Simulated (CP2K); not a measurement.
Two runs for the C K edge of pyridine. Run A: CP2K XAS_TDP, all-electron GAPW, PBEh(45%), aug-cc-pVDZ, TDA, no relativity. Run B differs in one setting.

First lines with a strength over 0.0015. A:

```tsv
atom	energy (eV)	states	strength, one atom
C1 (bonded to 2 C and H)	281.20	1	0.0547
	284.58	1	0.0114
	285.87	1	0.0032
	286.39	1	0.0031
	286.45	1	0.0023
C2 (bonded to 2 C and H), 2 alike	281.43	1	0.0505
	284.31	1	0.0113
	285.40	1	0.0018
	286.04	1	0.0044
	286.10	1	0.0030
C3 (bonded to C, N and H), 2 alike	281.69	1	0.0561
	285.20	1	0.0106
	286.09	1	0.0034
	286.82	1	0.0019
	286.85	1	0.0027
```

B:

```tsv
atom	energy (eV)	states	strength, one atom
C1 (bonded to 2 C and H)	287.07	1	0.0536
	290.44	1	0.0112
	291.74	1	0.0031
	292.25	1	0.0030
	292.32	1	0.0023
C2 (bonded to 2 C and H), 2 alike	287.23	1	0.0495
	290.11	1	0.0111
	291.20	1	0.0017
	291.84	1	0.0043
	291.90	1	0.0029
C3 (bonded to C, N and H), 2 alike	287.49	1	0.0549
	291.00	1	0.0104
	291.89	1	0.0033
	292.62	1	0.0018
	292.64	1	0.0027
```

Question: Which was it: the functional, scalar relativity switched on, GW2X switched on, the basis?

GW2X switched on. GW2X shifts an atom's lines together and keeps their spacings. Against PBEh(45%) in aug-cc-pVDZ, the leading lines move by +5.87 eV (C1, to 287.07), +5.80 eV (C2, to 287.23) and +5.80 eV (C3, to 287.49).

Measured cost of the runs behind these results (CP2K, core-level spectrum, PBEh(45%), all-electron, C5H5N, 11 atoms, basis aug-cc-pVDZ): 2 runs, 21 to 51 s each, on 4 threads of Arm Neoverse V1, shared host.

[Banner, clock and machine lines of the logs are left out without a mark of their own.]

[Logs are printed without paths, hosts, clocks, repeated set-up lines and the standing remarks that a program may print on its own settings, such as how far it seeks lower states.]

[Hosts, paths, dates, database ids (printed as entryN), source tags and the programs' standing remarks are cut or masked in the printed files.]
